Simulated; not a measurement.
**SiS2 (1T monolayer): the G0W0 gap against the k mesh**

Aim: the G0W0 gap of SiS2 (1T monolayer) on a series of meshes, at fixed bands and cutoff.

Method: G0W0 on PBE, plane waves, PAW; PAW set soft_1.

### 1. Set-up

The cell holds 3 atoms: 1 Si and 2 S. Cell: a = 3.301 Å, b = 3.301 Å, c = 28.500 Å, α = 90.0°, β = 90.0°, γ = 120.0°. Vacuum lies along c.

The structure was relaxed with PBE. The runs that relaxed it are not among those shown. The Coulomb interaction is cut off across the vacuum.

### 2. The 3×3×1 mesh

Now the one-shot GW correction: screening in the RPA, then the self-energy of the levels asked for. This step takes PAW set soft_1 files.

File input.yaml:

```yaml
crystal:
  lattice:
    - [3.3007335423, 0.0, 0.0]
    - [-1.6503667711, 2.8585190987, 0.0]
    - [0.0, 0.0, 28.5]
  atoms:
    - { symbol: Si, position: [0.0, 0.0, 0.5] }
    - { symbol: S, position: [0.3333333333, 0.6666666667, 0.5464422457] }
    - { symbol: S, position: [0.6666666667, 0.3333333333, 0.4535577543] }
  periodic: [true, true, false]
kpoints:
  mp_grid: { grid: [3, 3, 1] }
hamiltonian:
  xc: pbe
  pseudopotentials: { kind: paw, paw: { folder: soft_1 } }
scf:
  occupations: { method: fixed }
gw:
  n_empty_bands: 242
  ecut_chi: 54.0
  qp_bands: [v2, c2]
  qp_kpoints: band_edges
  screening: { model: contour_deformation }
```

Run with:

```bash
$ dft run input.yaml --threads 4 --pin off --max-ram 17510MiB --backend cpu --events-out ev --progress --plain --runs-dir out
```

Numbers of over 12 decimals in the logs are rounded to 6 here.

The program printed:

```text
Engine: dft, aarch64-unknown-linux-gnu
Pseudopotentials: kind: paw
Pseudopotential: Si, paw, valence charge 4, recommended cutoff 420 eV (normal), soft_1/Si.paw
Pseudopotential: S, paw, valence charge 6, recommended cutoff 420 eV (normal), soft_1/S.paw
Functional definition: PBE
  parameter kappa = 0.804
  parameter beta = 0.066725
  exchange = pbe_x(kappa = kappa, mu = beta*pi^2/3)
  correlation = pbe_c(beta = beta)
Crystal: 3 atoms, lattice volume = 268.903 Å³
Basis set: ecut = 420 eV, 5363 PW (Γ)
Bands: 12, of which v1, the nominal top of the filled ones, is band 8 counted from 1 (7 counted from 0)
Symmetry: 12 space group operations
Space group: P-3m1 (ITA 164), of the structure as read, at distance tolerance 6.5e-5 Å
k-points: 3 of 9
Non-local potential: Si, projectors of the file, l = 0: 2, l = 1: 2, l = 2: 1
Non-local potential: S, projectors of the file, l = 0: 2, l = 1: 2, l = 2: 1
PAW form: soft (Blöchl's): semilocal exchange-correlation on the pseudo side does not see the compensation charge
PAW one-centre angular grid: Si, 110 points (default); XC on 64 Gauss nodes
PAW one-centre angular grid: S, 110 points (default); XC on 64 Gauss nodes
Initial density: superposition of atomic densities (neutral atoms: chi_scale 0, normalization atom)
Initial wavefunctions: pseudopotential atomic-orbital guess
Functional: x = pbe(κ = 0.804, μ = 0.219515), c = pbe(β = 0.066725)
SCF iter   1: F=—  HF=-2441.403912 eV  |F-HF|=—  |Δ(HF+E_count)|=         —  Δρ=2.08e-2  dr2=1.19e0  ethr=3.10e-3  ⟨swp⟩=9.0  Hψ=329  notcnv=0  defer=5
preconditioner: auto → none  [insulator: Δε(μ)=2.763 eV  Ē_g=10.888 eV  n_scr=14 (ndim 8)  ℏωp=9.1 eV  f_vac=0.754  ε∞_Penn≈1.7]
SCF iter   2: F=—  HF=-2441.084571 eV  |F-HF|=—  |Δ(HF+E_count)|=   3.19e-1  Δρ=8.64e-3  dr2=1.11e-1  ethr=3.10e-3  ⟨swp⟩=3.3  Hψ=100  notcnv=0  defer=5
SCF iter   3: F=—  HF=-2441.079615 eV  |F-HF|=—  |Δ(HF+E_count)|=   4.96e-3  Δρ=3.14e-3  dr2=1.99e-2  ethr=6.92e-4  ⟨swp⟩=3.0  Hψ=72  notcnv=0  defer=5
SCF iter   4: F=—  HF=-2441.082231 eV  |F-HF|=—  |Δ(HF+E_count)|=   2.62e-3  Δρ=1.12e-3  dr2=1.42e-2  ethr=1.24e-4  ⟨swp⟩=4.7  Hψ=94  notcnv=0  defer=5
SCF iter   5: F=—  HF=-2441.078897 eV  |F-HF|=—  |Δ(HF+E_count)|=   3.33e-3  Δρ=2.36e-4  dr2=1.33e-4  ethr=8.85e-5  ⟨swp⟩=3.0  Hψ=62  notcnv=0  defer=5
SCF iter   6: F=—  HF=-2441.078925 eV  |F-HF|=—  |Δ(HF+E_count)|=   2.80e-5  Δρ=1.32e-4  dr2=1.22e-4  ethr=8.29e-7  ⟨swp⟩=4.7  Hψ=121  notcnv=0  defer=5
SCF iter   7: F=—  HF=-2441.078901 eV  |F-HF|=—  |Δ(HF+E_count)|=   2.37e-5  Δρ=7.37e-5  dr2=4.17e-5  ethr=7.62e-7  ⟨swp⟩=1.0  Hψ=36  notcnv=0  defer=5
SCF iter   8: F=—  HF=-2441.078896 eV  |F-HF|=—  |Δ(HF+E_count)|=   5.10e-6  Δρ=1.56e-5  dr2=8.25e-7  ethr=2.61e-7  ⟨swp⟩=3.0  Hψ=62  notcnv=0  defer=5
SCF iter   9: F=—  HF=-2441.078896 eV  |F-HF|=—  |Δ(HF+E_count)|=   9.58e-8  Δρ=1.04e-5  dr2=7.77e-7  ethr=5.16e-9  ⟨swp⟩=3.7  Hψ=79  notcnv=0  defer=5
SCF iter  10: F=-2441.078896 eV  HF=-2441.078896 eV  |F-HF|=3.28e-8  |Δ(HF+E_count)|=   1.92e-7  Δρ=2.36e-6  dr2=3.83e-8  ethr=6.25e-10  ⟨swp⟩=12.0  Hψ=316  notcnv=0
SCF 1 converged in 10 iterations: F = -2441.078896 eV  dr2 = 3.83e-8
[...]
NSCF: frozen V_eff on 3 k-points
G₀W₀ screening: q 1/3
[... further progress lines ...]
NSCF: frozen V_eff on 1 k-points
SCF converged after 10 iterations
Free energy (F): -2441.078896 eV
Harris-Foulkes:  -2441.078896 eV  (|F-HF|=3.28e-8)
Internal energy: -2441.078896 eV  (E = F + TS)
E sigma→0 (E₀):  -2441.078896 eV
Fermi energy:    -6.740142 eV
--- Per-component energies (eV) ---
  E_band       = -189.000272
  E_kinetic    = 258.224576
  E_local      = -14111.095987  (includes V_loc(G=0)·N_el)
  E_nonlocal   = 89.019548
  E_hartree    = 6905.467486
  E_xc         = -235.611809
  E_vxc        = -215.127829  (∫ρ·V_xc dr)
  E_paw        = -1728.540961  (= ΣΔE_a)
  E_vpaw       = -20.963320  (= ΣTr[D̂ρ^β])
  E_aug_tail   = 0.000031  (compensation charges beyond the density's cutoff)
  E_ewald      = 6381.458220
  E_smearing   = -0.000000  (= −TS)
  E_closure    = 0.000000  (closes the sum)
  Σ components = -2441.078896   (vs F -2441.078896, Δ=0.00e0)
--- Band table (eV) ---
  k-point 0: bands = [... 4 lower, -6.8002, -6.8002, -6.7496, -6.7496, -2.5570, -1.8492, -1.1977, -1.1977]
  k-point 1: bands = [... 4 lower, -9.2384, -8.9643, -7.2025, -6.7401, -4.2848, -1.0670, -0.6807, 0.4808]
  k-point 2: bands = [... 4 lower, -11.1564, -10.6892, -7.3991, -7.3991, -3.2377, 0.1512, 0.1512, 1.4325]
--- G₀W₀: contour deformation, 6 samples at zero and on the imaginary axis and 1 off it, 9 q-points, 242 empty bands' worth ---
  eigenvalues of the whole cell's RPA ε∞ on this k-mesh (on a slab, of 1 + 4πα/V) = 1.1539, 3.4461, 3.4461; static W/v taken at q = 0 is 0.483259
  bands read: the sum over 250 bands ends inside a degenerate multiplet in 1 slot, whose members it reads at an even weight; the widest, k=2: bands 250 to 251 (counted from 1) at 1/2 each
  gw.qp_kpoints: band_edges: 2 of 3 stored k-points solved, in 1 pass; an edge of the gap read off the rows below is read off those points alone
    valence top: of the k-points left out ik 2 came nearest to being solved in a further pass, in band 8 (counted from 1, as in the quasiparticle table): it holds the edge there only if its correction is more favourable than any solved in that band by at least 0.659 eV; those differ by 0.064 eV
    conduction bottom: of the k-points left out ik 2 came nearest to being solved in a further pass, in band 9 (counted from 1, as in the quasiparticle table): it holds the edge there only if its correction is more favourable than any solved in that band by at least 1.047 eV; those differ by 0.097 eV
    ik  band        ε_KS         Σx   Σc(E_QP)       V_xc       Z   E_QP_lin       E_QP  E_QP is
     0     7     -6.7496   -18.7803     2.5762   -15.8498  0.7491    -7.1062    -7.1039  root
     0     8     -6.7496   -18.7803     2.5762   -15.8498  0.7491    -7.1062    -7.1039  root
     0     9     -2.5570    -9.5309    -4.1937   -14.5903  0.7636    -1.6883    -1.6914  root
     0    10     -1.8492    -8.1083    -4.5501   -13.5151  0.7951    -0.9512    -0.9926  root
     1     7     -7.2025   -17.7361     2.5992   -14.7295  0.7426    -7.6136    -7.6099  root
     1     8     -6.7401   -18.4030     2.4406   -15.6720  0.7445    -7.0322    -7.0305  root
     1     9     -4.2848    -8.8771    -3.7325   -13.3779  0.7648    -3.5059    -3.5165  root
     1    10     -1.0670    -6.1316    -4.1738   -10.9505  0.7737    -0.4165    -0.4219  root
```

Wall time 8.2 s (4 threads of Arm Neoverse V1, shared host); peak memory 0.9 GiB.

In the SCF lines HF is the Harris–Foulkes energy and dr2 the Hartree energy of the density residual, in eV; the loop may stop once dr2 is under the threshold and the program's other checks hold. Hψ counts applications of the Hamiltonian.

Numbers from this step:

* bands summed: 250
* plane waves in the screening matrix: 197
* q-points in the mesh: 9
* G0W0 gap on the mesh: 3.514 eV
* k of the valence top: 0, 0.3333, 0
* k of the conduction bottom: 0, 0.3333, 0
* starting gap on the mesh: 2.455 eV
* Z at the valence top: 0.7445
* Z at the conduction bottom: 0.7648
* least direct G0W0 gap on the computed points: 3.514 eV

The gap on the mesh goes from 2.46 eV to 3.51 eV, a correction of +1.06 eV. Between the two edge states, bare exchange in place of the xc potential would open the gap by 7.23 eV, and correlation takes back 6.17 eV.

### 3. The 6×6×1 mesh

Only the mesh changes. It samples the long-range screening, which converges on its own terms.

Edit input.yaml of step 2 so:

```diff
@@ -11,3 +11,3 @@
 kpoints:
-  mp_grid: { grid: [3, 3, 1] }
+  mp_grid: { grid: [6, 6, 1] }
 hamiltonian:
```

The program printed:

```text
[...]
Crystal: 3 atoms, lattice volume = 268.903 Å³
Basis set: ecut = 420 eV, 5363 PW (Γ)
Bands: 12, of which v1, the nominal top of the filled ones, is band 8 counted from 1 (7 counted from 0)
[... 1 set-up line as in the run before ...]
[...]
k-points: 7 of 36
[...]
SCF iter   1: F=—  HF=-2441.861221 eV  |F-HF|=—  |Δ(HF+E_count)|=         —  Δρ=1.96e-2  dr2=1.02e0  ethr=3.10e-3  ⟨swp⟩=9.4  Hψ=748  notcnv=0  defer=12
[...]
SCF iter   8: F=-2441.584895 eV  HF=-2441.584895 eV  |F-HF|=7.48e-9  |Δ(HF+E_count)|=   2.62e-6  Δρ=4.03e-6  dr2=3.52e-8  ethr=6.25e-10  ⟨swp⟩=15.3  Hψ=996  notcnv=0
SCF 1 converged in 8 iterations: F = -2441.584895 eV  dr2 = 3.52e-8
[...]
NSCF: frozen V_eff on 7 k-points
G₀W₀ screening: q 1/7
[... further progress lines ...]
SCF converged after 8 iterations
Free energy (F): -2441.584895 eV
[...]
Internal energy: -2441.584895 eV  (E = F + TS)
[...]
0     7     -6.8503   -18.3712     2.0359   -15.8429  0.7643    -7.3467    -7.3428  root
     0     8     -6.8503   -18.3712     2.0359   -15.8429  0.7643    -7.3467    -7.3428  root
     0     9     -2.6396    -9.9668    -3.6650   -14.6772  0.7873    -1.5767    -1.5942  root
     0    10     -1.9373    -8.5530    -3.9741   -13.5476  0.7852    -0.8995    -0.9168  root
     1     7     -7.4175   -17.5568     2.5120   -14.3341  0.7510    -8.1398    -8.1281  root
     1     8     -6.4809   -18.3443     1.8996   -16.0019  0.7641    -6.9267    -6.9236  root
     1     9     -2.8127    -9.5221    -3.7020   -14.3018  0.7702    -1.7127    -1.7351  root
     1    10     -1.0315    -7.1658    -3.5913   -11.6392  0.7978    -0.1371    -0.1494  root
[...]
6     7     -7.4930   -17.8392     2.4058   -14.8076  0.7473    -8.1276    -8.1186  root
     6     8     -7.4930   -17.8392     2.4058   -14.8076  0.7473    -8.1276    -8.1186  root
     6     9     -3.3119    -9.3771    -3.4494   -13.8589  0.7709    -2.2580    -2.2796  root
     6    10      0.0808    -7.0796    -4.0905   -12.1758  0.7787     1.1104     1.0864  root
[key lines of the parts left out:]
Fermi energy:    -6.480871 eV
```

Wall time 34 s (4 threads); peak memory 1.2 GiB; 2.1 min of CPU time.

This step gave:

| Property | Result |
| --- | --- |
| bands summed | 250 |
| plane waves in the screening matrix | 197 |
| q-points in the mesh | 36 |
| G0W0 gap on the mesh | 2.766 eV |
| k of the valence top | 0, 0.1667, 0 |
| k of the conduction bottom | 0, -0.5, 0 |
| starting gap on the mesh | 1.406 eV |
| Z at the valence top | 0.7641 |
| Z at the conduction bottom | 0.7840 |
| least direct G0W0 gap on the computed points | 3.405 eV |

Against the run with 3×3×1 mesh, 242 empty bands, screening to 54 eV, PAW set soft_1 files, the gap moves by −0.75 eV, while the start moved by −1.05 eV. A band edge is found at another k point on this mesh.

### 4. The 9×9×1 mesh

Edit input.yaml of step 3 so:

```diff
@@ -11,3 +11,3 @@
 kpoints:
-  mp_grid: { grid: [6, 6, 1] }
+  mp_grid: { grid: [9, 9, 1] }
 hamiltonian:
```

The program printed:

```text
[...]
Crystal: 3 atoms, lattice volume = 268.903 Å³
Basis set: ecut = 420 eV, 5363 PW (Γ)
Bands: 12, of which v1, the nominal top of the filled ones, is band 8 counted from 1 (7 counted from 0)
[... 1 set-up line as in the run before ...]
[...]
k-points: 12 of 81
[...]
1    10     -1.4201    -7.7950    -3.6888   -12.4436  0.7953    -0.4451    -0.4603  root
[...]
11     7     -7.4979   -17.8449     2.3840   -14.8088  0.7495    -8.1597    -8.1500  root
    11     8     -7.4979   -17.8449     2.3840   -14.8088  0.7495    -8.1597    -8.1500  root
    11     9     -3.3159    -9.3808    -3.4205   -13.8604  0.7733    -2.2351    -2.2567  root
    11    10      0.0770    -7.0723    -4.0767   -12.1779  0.7780     1.1327     1.1059  root
[key lines of the parts left out:]
SCF converged after 9 iterations
Free energy (F): -2441.596273 eV
Fermi energy:    -6.488097 eV
```

The job ended after 82 s (4 threads; peak memory 1.2 GiB).

This step gave:

| Quantity | Value |
| --- | --- |
| bands summed | 250 |
| plane waves in the screening matrix | 197 |
| G0W0 gap on the mesh | 2.893 eV |
| k of the valence top | 0, 0.1111, 0 |
| k of the conduction bottom | 0, 0.4444, 0 |
| starting gap on the mesh | 1.494 eV |
| least direct G0W0 gap on the computed points | 3.507 eV |

Against the run with 6×6×1 mesh, 242 empty bands, screening to 54 eV, PAW set soft_1 files, the gap moves by +0.13 eV, while the start moved by +0.09 eV. A band edge is found at another k point on this mesh.

### 5. The meshes together

Times are wall times on 4 threads of Arm Neoverse V1, shared host, good to a factor of about two.

| mesh | points | irreducible | start (eV) | G0W0 (eV) | shift (eV) | mean of 1 + 4πα/V (set by the cell height) | time |
| --- | --- | --- | --- | --- | --- | --- | --- |
| 3×3×1 | 9 | 3 | 2.455 | 3.514 | +1.059 | 2.68 | 8.2 s |
| 6×6×1 | 36 | 7 | 1.406 | 2.766 | +1.360 | 2.03 | 34 s |
| 9×9×1 | 81 | 12 | 1.494 | 2.893 | +1.399 | 1.97 | 82 s |

### 6. Results

```json
{
 "3×3×1": "3.514 eV (shift +1.059)",
 "6×6×1": "2.766 eV (shift +1.360)",
 "9×9×1": "2.893 eV (shift +1.399)",
 "settings": "PBE start, 242 empty bands, 54 eV"
}
```

What this shows: The shift is +1.06 eV on 3×3×1 and +1.40 eV on 9×9×1. On 9×9×1 the edges lie at (0.000, 0.111, 0.000) and (0.000, 0.444, 0.000), on 6×6×1 at (0.000, 0.167, 0.000) and (0.000, 0.500, 0.000), so these two shifts belong to different pairs of states. The mean of 1 + 4πα/V (set by the cell height) ranges from 1.97 to 2.68 and ends at 1.97; the coarsest mesh overstates it. The starting gap changes too, by 1.05 eV, since the meshes hold different points and converge the density differently. From 9 to 81 points the time grows 9.9-fold. Bands and cutoff are modest here, so the values stand off the basis limit. The mesh in the plane is coarse for a sheet; gap and any exciton binding can still move on denser ones.

[Paths, hosts, dates, memory and timing lines, banners, echoed tables and standing remarks are left out of the program output.]

[Logs are printed without paths, hosts, clocks, repeated set-up lines and the standing remarks that a program may print on its own settings, such as how far it seeks lower states.]

[Runs of the session that timed out or met a known fault of the program may be left out.]

[Cells called generated may have been cut or substituted from an entry of the Crystallography Open Database or the Materials Project.]

[Hosts, paths, dates, database ids (printed as entryN), source tags and the programs' standing remarks are cut or masked in the printed files.]
